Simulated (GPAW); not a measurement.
Entries from a set of simulations; values are calculated unless marked as measured.

Conductance along a series: a Nb chain with one bond drawn out. The cell holds 14 atoms: 14 Nb. Its edges and angles: a = 9.000 Å, b = 9.000 Å, c = 33.100 Å, α = 90.0°, β = 90.0°, γ = 90.0°. Regions: left lead, 7 atoms (7 Nb); right lead, 7 atoms (7 Nb). Vacuum lies along a and b. The structure is stacked along c, and the current runs across the ab planes. The calculation used GPAW LCAO, PAW setups; Landauer transmission from Green's functions with principal layers (ASE), zero bias in GPAW 26.7.0, with stretch 0.2 Å, DZP basis, PBE, grid spacing 0.2 Å, smearing width 0.1 eV, energies (-3, 3, 0.075) eV, broadening 0.0001 eV, 10 k-points along the leads, period 11.75 Å, temperature 500 K, bias (0.1, 0.2, 0.5, 1, 1.5, 2) V in one of its runs. The conductance, first and last member is 5.68 and 0.272 G₀ and the largest and smallest are 5.68 and 0.272 G₀. It took 9 runs, 28 min in all on 1 thread of Arm Neoverse V2, shared host (the runs of this entry). As the extra bond length goes from 0.2 to 3.2 Å, the conductance goes from 5.68 to 0.272 G₀. The conductance falls at every step of the series. The geometry was built from estimated bond lengths and not relaxed, so the numbers describe this model structure. The run had no spin polarisation, so a magnetic state, which chains and small molecules with open shells often have, wasn't tested. The currents use the zero-bias T(E) throughout, which holds only while the bias is small against the distance to the nearest feature. Atomic orbitals end short of the vacuum, so tunnelling across a wide gap comes out too low.

[Hosts, paths, dates, database ids (printed as entryN), source tags and the programs' standing remarks are cut or masked in the printed files.]
